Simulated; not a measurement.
Entries from a set of simulations; values are calculated unless marked as measured.

```json
{"subject": "A hypothetical structure for Ca2La", "lattice_ang": [[6.1447, -0.0, 0.0], [-3.0723, 5.3214, -0.0], [0.0, 0.0, 3.6705]], "atoms": [["La", 0.0, 1.0, 1.0], ["Ca", 0.6667, 0.3333, 0.6119], ["Ca", 0.3333, 0.6667, 0.3881]], "method": "DFT, PBE, plane-wave PAW, files of the set soft_1, scalar-relativistic, no spin, cell and ions relaxed at zero pressure; PAW set soft_1", "program": "unnamed code", "settings": "cutoff 420 eV, 6×6×7 k-mesh, Fermi-Dirac occupations, smearing width 0.05 eV, PAW set soft 1", "cost": "1 run, 8.4 s in all on 4 threads of Arm Neoverse V2, shared host (the runs of this entry)", "notes": "Spin-orbit coupling is left out, which can matter for elements this heavy.", "results": {"space_group_relaxed": "P-3m1", "conventional_cell": "a = 6.145, b = 6.145, c = 3.671 Å; α = 90.0°, β = 90.0°, γ = 120.0°", "volume_per_atom": "40.01 Å³ (guess 35.35)"}}
```

[Logs are printed without paths, hosts, clocks, repeated set-up lines and the standing remarks that a program may print on its own settings, such as how far it seeks lower states.]

[Hosts, paths, dates, database ids (printed as entryN), source tags and the programs' standing remarks are cut or masked in the printed files.]
